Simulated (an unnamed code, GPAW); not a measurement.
# A Ti chain with an Ag atom bridging one bond: relaxation, then transmission at several levels

How well does a Ti chain with an Ag atom bridging one bond conduct once its atoms have relaxed, and how much do cheaper levels lose?

Calculated with GPAW 26.7.0 and the unnamed code; unnamed-code plane waves; relaxation of the junction with the lead ends held, in the first sound run; inputs show where later runs differ.

### 1. Set-up

The cell holds 17 atoms: 16 Ti and 1 Ag. Cell: a = 9.000 Å, b = 9.000 Å, c = 37.000 Å, α = 90.0°, β = 90.0°, γ = 90.0°. Regions: left lead, 8 atoms (8 Ti); channel, 1 atom (1 Ag); right lead, 8 atoms (8 Ti). Vacuum lies along a and b. The structure is stacked along c, and the current runs across the ab planes.

### 2. Relaxation

Transmission follows bond lengths closely, so the atoms between the held lead ends are relaxed first, from a slightly shaken start that lets symmetry break.

Input file input.yaml:

```yaml
crystal:
  lattice:
    - [9.0, 0.0, 0.0]
    - [0.0, 9.0, 0.0]
    - [0.0, 0.0, 37.0]
  atoms:
    - { symbol: Ti, position: [0.5, 0.5, 0.0310810811] }
    - { symbol: Ti, position: [0.5, 0.5, 0.0932432432] }
    - { symbol: Ti, position: [0.5, 0.5, 0.1554054054] }
    - { symbol: Ti, position: [0.5, 0.5, 0.2175675676] }
    - { symbol: Ti, position: [0.5, 0.5, 0.2797297297] }
    - { symbol: Ti, position: [0.5, 0.5, 0.3418918919] }
    - { symbol: Ti, position: [0.5036708748, 0.5011281043, 0.4036162393] }
    - { symbol: Ti, position: [0.4957991938, 0.4936845958, 0.4662313283] }
    - { symbol: Ag, position: [0.7307646327, 0.4970928135, 0.4998200247] }
    - { symbol: Ti, position: [0.4998271799, 0.4924107239, 0.5345339026] }
    - { symbol: Ti, position: [0.493243848, 0.506198747, 0.596424785] }
    - { symbol: Ti, position: [0.5, 0.5, 0.6581081081] }
    - { symbol: Ti, position: [0.5, 0.5, 0.7202702703] }
    - { symbol: Ti, position: [0.5, 0.5, 0.7824324324] }
    - { symbol: Ti, position: [0.5, 0.5, 0.8445945946] }
    - { symbol: Ti, position: [0.5, 0.5, 0.9067567568] }
    - { symbol: Ti, position: [0.5, 0.5, 0.9689189189] }
kpoints:
  mp_grid: { grid: [1, 1, 2] }
hamiltonian:
  xc: pbe
scf:
  occupations: { method: fermi_dirac, width: 0.1 }
relax:
  f_tol: 0.03
  max_steps: 80
  constraints: [{ sites: [0, 1, 2, 3, 4, 5, 11, 12, 13, 14, 15, 16] }]
```

Started as:

```
$ dft run input.yaml --threads 4 --pin off --max-ram 8192MiB --backend cpu --events-out ev --progress --plain --runs-dir out
```

Numbers of over 12 decimals in the logs are rounded to 6 here.

What it wrote:

```text
Engine: dft, x86_64-unknown-linux-gnu
Pseudopotentials: kind: paw
Pseudopotential: Ti, paw, valence charge 12, recommended cutoff 420 eV (normal), Ti.paw
Pseudopotential: Ag, paw, valence charge 19, recommended cutoff 420 eV (normal), Ag.paw
Functional definition: PBE
  parameter kappa = 0.804
  parameter beta = 0.066725
  exchange = pbe_x(kappa = kappa, mu = beta*pi^2/3)
  correlation = pbe_c(beta = beta)
Crystal: 17 atoms, lattice volume = 2997.000 Å³
Basis set: ecut = 420 eV, 58559 PW (Γ), exchange–correlation on 128×128×500 points (8 copies of the dense FFT grid, shifted against one another)
Bands: 127, of which v1, the nominal top of the filled ones, is band 106 counted from 1 (105 counted from 0)
Symmetry: 1 space group operations
Space group: P1 (ITA 1), of the structure as read, at distance tolerance 1.4e-4 Å
k-points: 2
Non-local potential: Ti, projectors of the file, l = 0: 3, l = 1: 2, l = 2: 3, l = 3: 1
Non-local potential: Ag, projectors of the file, l = 0: 3, l = 1: 2, l = 2: 2, l = 3: 1
PAW form: soft (Blöchl's): semilocal exchange-correlation on the pseudo side does not see the compensation charge
PAW one-centre angular grid: Ti, 590 points (default); XC on 64 Gauss nodes
PAW one-centre angular grid: Ag, 590 points (default); XC on 64 Gauss nodes
Initial density: superposition of atomic densities (neutral atoms: chi_scale 0, normalization atom), corrected by the library's trained network
Initial wavefunctions: pseudopotential atomic-orbital guess
Functional: x = pbe(κ = 0.804, μ = 0.219515), c = pbe(β = 0.066725)
SCF iter   1: F=—  HF=-47526.797738 eV  |F-HF|=—  |Δ(HF+E_count)|=         —  Δρ=6.36e-3  dr2=5.04e0  ethr=1.77e-3  ⟨swp⟩=7.0  Hψ=2366  notcnv=0
automatic band count: the SCF goes on with 148 bands, as 127 were too few: the levels above may hold too much charge
preconditioner: auto → LDOS  [metal: Δε(μ)=0.011 eV  Ē_g=2.184 eV  σ=0.100 eV  W_gap=0.03  n_scr=288 (ndim 8)  ℏωp=5.9 eV  f_vac=0.685  D(μ)=62.84/eV (n_scr^D=346)  β→1.0]
SCF iter   2: F=—  HF=-47526.877737 eV  |F-HF|=—  |Δ(HF+E_count)|=   8.00e-2  Δρ=2.57e-3  dr2=2.90e-1  ethr=1.77e-3  ⟨swp⟩=2.0  Hψ=475  notcnv=0
SCF iter   3: F=—  HF=-47526.861373 eV  |F-HF|=—  |Δ(HF+E_count)|=   1.64e-2  Δρ=2.02e-3  dr2=3.76e-1  ethr=1.37e-4  ⟨swp⟩=2.5  Hψ=547  notcnv=0
SCF iter   4: F=—  HF=-47526.821671 eV  |F-HF|=—  |Δ(HF+E_count)|=   3.97e-2  Δρ=5.54e-4  dr2=2.18e-2  ethr=1.37e-4  ⟨swp⟩=2.0  Hψ=365  notcnv=0
SCF iter   5: F=—  HF=-47526.819375 eV  |F-HF|=—  |Δ(HF+E_count)|=   2.30e-3  Δρ=3.38e-4  dr2=8.24e-3  ethr=1.03e-5  ⟨swp⟩=2.5  Hψ=411  notcnv=0
SCF iter   6: F=—  HF=-47526.818879 eV  |F-HF|=—  |Δ(HF+E_count)|=   4.96e-4  Δρ=1.25e-4  dr2=1.33e-3  ethr=3.90e-6  ⟨swp⟩=2.0  Hψ=357  notcnv=0
SCF iter   7: F=—  HF=-47526.818876 eV  |F-HF|=—  |Δ(HF+E_count)|=   3.34e-6  Δρ=5.38e-5  dr2=2.41e-4  ethr=6.33e-7  ⟨swp⟩=2.5  Hψ=410  notcnv=0
SCF iter   8: F=—  HF=-47526.818854 eV  |F-HF|=—  |Δ(HF+E_count)|=   2.13e-5  Δρ=2.17e-5  dr2=3.60e-5  ethr=1.14e-7  ⟨swp⟩=2.0  Hψ=400  notcnv=0
SCF iter   9: F=-47526.818850 eV  HF=-47526.818855 eV  |F-HF|=4.49e-6  |Δ(HF+E_count)|=   4.18e-7  Δρ=9.76e-6  dr2=7.66e-6  ethr=1.07e-8  ⟨swp⟩=4.0  Hψ=795  notcnv=0
SCF 1 converged in 9 iterations: F = -47526.818850 eV  dr2 = 7.66e-6
  greatest PAW one-centre occupation: 1.000 electrons in one spin orbital (limit 2), on the Ag atom at site 8 (counted from 0), in its partial waves of l = 0
relax step   1: F+E_penalty+E_count = -47526.81885040 eV  Δ(F+E_penalty+E_count) = +0.000e0 eV  max|allowed force component| = 2.612e0 eV/Å  Δτ_max = 0.0000 Å  (9 SCF iters, dr2 threshold 2.25e-5 eV, accepted)
Bands: 148, of which v1, the nominal top of the filled ones, is band 106 counted from 1 (105 counted from 0)
Initial density: handed on by an earlier stage of this run
Initial wavefunctions: those handed on with the density
iter 1 solved again at ethr=2.02e-4 eV; its pass at ethr=3.10e-3 eV (dr2=4.26e-1 eV) is discarded
SCF iter   1: F=—  HF=-47527.300356 eV  |F-HF|=—  |Δ(HF+E_count)|=         —  Δρ=3.28e-3  dr2=1.03e0  ethr=2.02e-4  ⟨swp⟩=1.0  Hψ=962  notcnv=0
eigensolver tolerance schedule calibrated: the retry pair's looser diagonalisation under-reported the residual by θ = 0.59 (0.50/decade); ethr = c·dr2/N_el runs at the constant in force after the calibration composes with the one it found (an armed cap, an earlier calibration), c = 4.1e-3
preconditioner: auto → LDOS  [metal: Δε(μ)=0.012 eV  Ē_g=2.105 eV  σ=0.100 eV  W_gap=0.03  n_scr=288 (ndim 8)  ℏωp=5.9 eV  f_vac=0.685  D(μ)=61.39/eV (n_scr^D=346)  β→1.0]
SCF iter   2: F=—  HF=-47527.341387 eV  |F-HF|=—  |Δ(HF+E_count)|=   4.10e-2  Δρ=3.35e-3  dr2=6.18e-1  ethr=2.00e-5  ⟨swp⟩=3.5  Hψ=718  notcnv=0
SCF iter   3: F=—  HF=-47527.221064 eV  |F-HF|=—  |Δ(HF+E_count)|=   1.20e-1  Δρ=5.51e-4  dr2=2.87e-2  ethr=1.20e-5  ⟨swp⟩=3.0  Hψ=706  notcnv=0
SCF iter   4: F=—  HF=-47527.221797 eV  |F-HF|=—  |Δ(HF+E_count)|=   7.33e-4  Δρ=2.50e-4  dr2=3.80e-3  ethr=5.54e-7  ⟨swp⟩=3.0  Hψ=590  notcnv=0
SCF iter   5: F=—  HF=-47527.221560 eV  |F-HF|=—  |Δ(HF+E_count)|=   2.37e-4  Δρ=1.09e-4  dr2=9.58e-4  ethr=7.34e-8  ⟨swp⟩=3.0  Hψ=605  notcnv=0
SCF iter   6: F=—  HF=-47527.221667 eV  |F-HF|=—  |Δ(HF+E_count)|=   1.07e-4  Δρ=4.75e-5  dr2=1.61e-4  ethr=1.85e-8  ⟨swp⟩=3.0  Hψ=552  notcnv=0
SCF iter   7: F=-47527.221651 eV  HF=-47527.221677 eV  |F-HF|=2.54e-5  |Δ(HF+E_count)|=   9.11e-6  Δρ=2.11e-5  dr2=3.55e-5  ethr=1.93e-9  ⟨swp⟩=1.0  Hψ=912  notcnv=0
SCF 2 converged in 7 iterations: F = -47527.221651 eV  dr2 = 3.55e-5
relax step   2: F+E_penalty+E_count = -47527.22165118 eV  Δ(F+E_penalty+E_count) = -4.028e-1 eV  max|allowed force component| = 5.876e-1 eV/Å  Δτ_max = 0.1502 Å  (7 SCF iters, dr2 threshold 1.00e-4 eV, accepted)
iter 1 solved again at ethr=9.48e-4 eV; its pass at ethr=3.10e-3 eV (dr2=2.00e0 eV) is discarded
SCF iter   1: F=—  HF=-47527.615603 eV  |F-HF|=—  |Δ(HF+E_count)|=         —  Δρ=6.36e-3  dr2=3.62e0  ethr=9.48e-4  ⟨swp⟩=2.0  Hψ=1087  notcnv=0
eigensolver tolerance schedule calibrated: the retry pair's looser diagonalisation under-reported the residual by θ = 0.45 (0.87/decade); ethr = c·dr2/N_el runs at the constant in force after the calibration composes with the one it found (an armed cap, an earlier calibration), c = 1.3e-3
preconditioner: auto → LDOS  [metal: Δε(μ)=0.001 eV  Ē_g=2.043 eV  σ=0.100 eV  W_gap=0.00  n_scr=288 (ndim 8)  ℏωp=5.9 eV  f_vac=0.684  D(μ)=59.18/eV (n_scr^D=346)  β→1.0]
SCF iter   2: F=—  HF=-47527.650241 eV  |F-HF|=—  |Δ(HF+E_count)|=   3.46e-2  Δρ=4.42e-3  dr2=8.23e-1  ethr=2.27e-5  ⟨swp⟩=3.5  Hψ=753  notcnv=0
[...]
relax step  16: F+E_penalty+E_count = -47528.88323000 eV  Δ(F+E_penalty+E_count) = -2.947e-3 eV  max|allowed force component| = 3.530e-2 eV/Å  Δτ_max = 0.0947 Å  (9 SCF iters, dr2 threshold 2.02e-6 eV, accepted)
relax step  17: F+E_penalty+E_count = -47528.88502195 eV  Δ(F+E_penalty+E_count) = -1.792e-3 eV  max|allowed force component| = 6.621e-2 eV/Å  Δτ_max = 0.1725 Å  (11 SCF iters, accepted)
relax step  18: F+E_penalty+E_count = -47528.88565585 eV  Δ(F+E_penalty+E_count) = -6.339e-4 eV  max|allowed force component| = 9.309e-2 eV/Å  Δτ_max = 0.1244 Å  (8 SCF iters, dr2 threshold 1.09e-6 eV, accepted)
relax step  19: F+E_penalty+E_count = -47528.88727301 eV  Δ(F+E_penalty+E_count) = -1.617e-3 eV  max|allowed force component| = 3.803e-2 eV/Å  Δτ_max = 0.0375 Å  (6 SCF iters, dr2 threshold 8.67e-6 eV, accepted)
relax step  20: F+E_penalty+E_count = -47528.88991086 eV  Δ(F+E_penalty+E_count) = -2.638e-3 eV  max|allowed force component| = 8.296e-3 eV/Å  Δτ_max = 0.1141 Å  (10 SCF iters, accepted)
relax step  21: F+E_penalty+E_count = -47528.89205541 eV  Δ(F+E_penalty+E_count) = -2.145e-3 eV  max|allowed force component| = 7.294e-2 eV/Å  Δτ_max = 0.1952 Å  (10 SCF iters, accepted)
relax step  22: F+E_penalty+E_count = -47528.89287447 eV  Δ(F+E_penalty+E_count) = -8.191e-4 eV  max|allowed force component| = 6.935e-2 eV/Å  Δτ_max = 0.0775 Å  (10 SCF iters, accepted)
relax step  23: F+E_penalty+E_count = -47528.89413661 eV  Δ(F+E_penalty+E_count) = -1.262e-3 eV  max|allowed force component| = 5.133e-2 eV/Å  Δτ_max = 0.0981 Å  (8 SCF iters, dr2 threshold 4.35e-6 eV, accepted)
relax step  24: F+E_penalty+E_count = -47528.89514996 eV  Δ(F+E_penalty+E_count) = -1.013e-3 eV  max|allowed force component| = 4.445e-2 eV/Å  Δτ_max = 0.0996 Å  (8 SCF iters, dr2 threshold 1.44e-6 eV, accepted)
relax step  25: F+E_penalty+E_count = -47528.89588944 eV  Δ(F+E_penalty+E_count) = -7.395e-4 eV  max|allowed force component| = 3.636e-2 eV/Å  Δτ_max = 0.0542 Å  (8 SCF iters, dr2 threshold 1.08e-6 eV, accepted)
relax step  26: F+E_penalty+E_count = -47528.89634915 eV  Δ(F+E_penalty+E_count) = -4.597e-4 eV  max|allowed force component| = 4.099e-2 eV/Å  Δτ_max = 0.0633 Å  (10 SCF iters, accepted)
relax step  27: F+E_penalty+E_count = -47528.89660496 eV  Δ(F+E_penalty+E_count) = -2.558e-4 eV  max|allowed force component| = 4.130e-2 eV/Å  Δτ_max = 0.0328 Å  (7 SCF iters, dr2 threshold 1.12e-6 eV, accepted)
relax step  28: F+E_penalty+E_count = -47528.89707485 eV  Δ(F+E_penalty+E_count) = -4.699e-4 eV  max|allowed force component| = 2.214e-2 eV/Å  Δτ_max = 0.0658 Å  (8 SCF iters, dr2 threshold 1.71e-6 eV, accepted)
relax step  29: F+E_penalty+E_count = -47528.89707495 eV  Δ(F+E_penalty+E_count) = -9.855e-8 eV  max|allowed force component| = 2.215e-2 eV/Å  Δτ_max = 0.0000 Å  (3 SCF iters, accepted)
relax step  30: F+E_penalty+E_count = -47528.89736101 eV  Δ(F+E_penalty+E_count) = -2.861e-4 eV  max|allowed force component| = 1.337e-2 eV/Å  Δτ_max = 0.0471 Å  (9 SCF iters, accepted)
SCF iter   1: F=—  HF=-47528.900973 eV  |F-HF|=—  |Δ(HF+E_count)|=         —  Δρ=9.86e-4  dr2=8.99e-2  ethr=3.43e-4  ⟨swp⟩=4.0  Hψ=549  notcnv=0
preconditioner: auto → LDOS  [metal: Δε(μ)=0.013 eV  Ē_g=2.135 eV  σ=0.100 eV  W_gap=0.03  n_scr=288 (ndim 8)  ℏωp=5.9 eV  f_vac=0.687  D(μ)=56.64/eV (n_scr^D=328)  β→1.0]
SCF iter   2: F=—  HF=-47528.900471 eV  |F-HF|=—  |Δ(HF+E_count)|=   5.01e-4  Δρ=6.95e-4  dr2=2.56e-2  ethr=4.26e-5  ⟨swp⟩=2.0  Hψ=397  notcnv=0
SCF iter   3: F=—  HF=-47528.897857 eV  |F-HF|=—  |Δ(HF+E_count)|=   2.61e-3  Δρ=1.89e-4  dr2=2.71e-3  ethr=1.21e-5  ⟨swp⟩=2.0  Hψ=458  notcnv=0
SCF iter   4: F=—  HF=-47528.897826 eV  |F-HF|=—  |Δ(HF+E_count)|=   3.11e-5  Δρ=7.00e-5  dr2=3.12e-4  ethr=1.28e-6  ⟨swp⟩=1.0  Hψ=296  notcnv=0
SCF iter   5: F=—  HF=-47528.897830 eV  |F-HF|=—  |Δ(HF+E_count)|=   4.43e-6  Δρ=3.39e-5  dr2=6.74e-5  ethr=1.48e-7  ⟨swp⟩=2.0  Hψ=374  notcnv=0
SCF iter   6: F=—  HF=-47528.897434 eV  |F-HF|=—  |Δ(HF+E_count)|=   3.96e-4  Δρ=1.47e-5  dr2=1.37e-5  ethr=3.20e-8  ⟨swp⟩=2.0  Hψ=376  notcnv=0
SCF iter   7: F=—  HF=-47528.897435 eV  |F-HF|=—  |Δ(HF+E_count)|=   3.04e-7  Δρ=6.12e-6  dr2=2.23e-6  ethr=6.50e-9  ⟨swp⟩=2.0  Hψ=377  notcnv=0
SCF iter   8: F=—  HF=-47528.897435 eV  |F-HF|=—  |Δ(HF+E_count)|=   1.24e-9  Δρ=2.52e-6  dr2=3.96e-7  ethr=1.06e-9  ⟨swp⟩=2.0  Hψ=381  notcnv=0
SCF iter   9: F=-47528.897435 eV  HF=-47528.897435 eV  |F-HF|=5.46e-8  |Δ(HF+E_count)|=   6.73e-8  Δρ=1.23e-6  dr2=7.72e-8  ethr=4.74e-11  ⟨swp⟩=4.0  Hψ=818  notcnv=0
SCF 31 converged in 9 iterations: F = -47528.897435 eV  dr2 = 7.72e-8
relax step  31: F+E_penalty+E_count = -47528.89743471 eV  Δ(F+E_penalty+E_count) = -7.371e-5 eV  max|allowed force component| = 1.241e-2 eV/Å  Δτ_max = 0.0407 Å  (9 SCF iters, accepted)
SCF converged after 9 iterations
Free energy (F): -47528.897435 eV
Harris-Foulkes:  -47528.897435 eV  (|F-HF|=5.46e-8)
Internal energy: -47527.098899 eV  (E = F + TS)
E sigma→0 (E₀):  -47527.998167 eV
Entropy (-TS):   -1.798535 eV (-105.796 meV/atom)
Fermi energy:    -1.663692 eV
--- Per-component energies (eV) ---
  E_band       = -5950.344764
  E_kinetic    = 4911.201950
  E_local      = -54677.605293  (includes V_loc(G=0)·N_el)
  E_nonlocal   = 291.896945
  E_hartree    = 24434.152618
  E_xc         = -1699.663518
  E_vxc        = -2124.600071  (∫ρ·V_xc dr)
  E_paw        = -20709.155442  (= ΣΔE_a)
  E_vpaw       = -3219.538709  (= ΣTr[D̂ρ^β])
  E_aug_tail   = 0.002304  (compensation charges beyond the density's cutoff)
  E_ewald      = -77.928462
  E_smearing   = -1.798535  (= −TS)
  E_closure    = 0.000000  (closes the sum)
  Σ components = -47528.897435   (vs F -47528.897435, Δ=0.00e0)
--- Forces (eV/Å), atoms counted from 1 ---
  atom   1  Ti     0.00276276     0.00282426     0.00644284
  atom   2  Ti    -0.00571790    -0.00588061     0.02256781
  atom   3  Ti    -0.00270753    -0.00283306    -0.02597747
  atom   4  Ti    -0.02239437    -0.02329319     0.05233304
  atom   5  Ti     0.15653088     0.16181291    -0.14097140
  atom   6  Ti    -0.14938187    -0.15385675     0.34701303
  atom   7  Ti     0.00559489    -0.00130358     0.00561791
  atom   8  Ti    -0.00066564     0.01120161     0.00243204
  atom   9  Ag    -0.00627921    -0.00616856    -0.01240567
  atom  10  Ti     0.00605627    -0.00791785     0.00765275
  atom  11  Ti    -0.00559721     0.00506070    -0.00416806
  atom  12  Ti     0.02251579     0.02103469     1.21332151
  atom  13  Ti     0.00030748     0.00023367    -1.96279120
  atom  14  Ti    -0.00251971    -0.00246808     0.72595772
  atom  15  Ti     0.00200223     0.00205871    -0.35812558
  atom  16  Ti    -0.00072369    -0.00076082     0.20607384
  atom  17  Ti     0.00004608     0.00007570    -0.08507780
  max |Σ_I F_I| component: 1.80e-4 eV/Å
--- Relaxed structure (31 steps of the walk, 30 accepted, 0 SCFs on fresh bases) ---
  F+E_penalty+E_count = -47528.89743471 eV   max|allowed force component| = 1.241e-2 eV/Å
  atoms:
    - { symbol: Ti, position: [0.5, 0.5, 0.0310810811] }
    - { symbol: Ti, position: [0.5, 0.5, 0.0932432432] }
    - { symbol: Ti, position: [0.5, 0.5, 0.1554054054] }
    - { symbol: Ti, position: [0.5, 0.5, 0.217568] }
    - { symbol: Ti, position: [0.5, 0.5, 0.2797297297] }
    - { symbol: Ti, position: [0.5, 0.5, 0.3418918919] }
    - { symbol: Ti, position: [0.599051, 0.602435, 0.390597] }
    - { symbol: Ti, position: [0.489058, 0.488469, 0.428160] }
    - { symbol: Ag, position: [0.646093, 0.649431, 0.475965] }
    - { symbol: Ti, position: [0.459295, 0.459236, 0.512248] }
    - { symbol: Ti, position: [0.501897, 0.501288, 0.561892] }
    - { symbol: Ti, position: [0.5, 0.5, 0.6581081081] }
    - { symbol: Ti, position: [0.5, 0.5, 0.7202702703] }
    - { symbol: Ti, position: [0.5, 0.5, 0.782432] }
    - { symbol: Ti, position: [0.5, 0.5, 0.844595] }
    - { symbol: Ti, position: [0.5, 0.5, 0.9067567568] }
    - { symbol: Ti, position: [0.5, 0.5, 0.968919] }
```

Run time: 4.6 min. Hardware: 4 threads of AMD EPYC 9R14 (Zen 4), shared host; peak memory 4.5 GiB; 17 min of CPU time.

The steps of the relaxation (22 of 31):

```tsv
step	energy less that of the first step (eV)	largest force component (eV/Å)
1	0.0000	2.6122
2	-0.4028	0.5876
4	-1.0203	1.3294
5	-1.5333	0.9508
7	-1.6898	0.5596
8	-1.7676	0.2813
10	-1.8500	0.1404
11	-1.9071	0.1713
12	-1.9636	0.1797
14	-2.0459	0.0816
15	-2.0614	0.0708
17	-2.0662	0.0662
18	-2.0668	0.0931
20	-2.0711	0.0083
21	-2.0732	0.0729
22	-2.0740	0.0694
24	-2.0763	0.0444
25	-2.0770	0.0364
27	-2.0778	0.0413
28	-2.0782	0.0221
30	-2.0785	0.0134
31	-2.0786	0.0124
```

Relaxation step 6 was tried and not accepted.

The atoms that moved most (Å):

```tsv
atom	dx	dy	dz	length
Ag9	-0.762	1.371	-0.883	1.800
Ti8	-0.061	-0.047	-1.409	1.411
Ti7	0.858	0.912	-0.482	1.342
Ti11	0.078	-0.044	-1.278	1.281
Ti10	-0.365	-0.299	-0.825	0.950
```

Numbers from this step:

```
free energy         : -47528.8974 eV
smearing term TS    : 1.799 eV
symmetry operations : 1
```

The relaxation lowered the energy of the cell by 2.08 eV.

(Part 1 of 4 ends here.)

[Logs are printed without paths, hosts, clocks, repeated set-up lines and the standing remarks that a program may print on its own settings, such as how far it seeks lower states.]

[Hosts, paths, dates, database ids (printed as entryN), source tags and the programs' standing remarks are cut or masked in the printed files.]
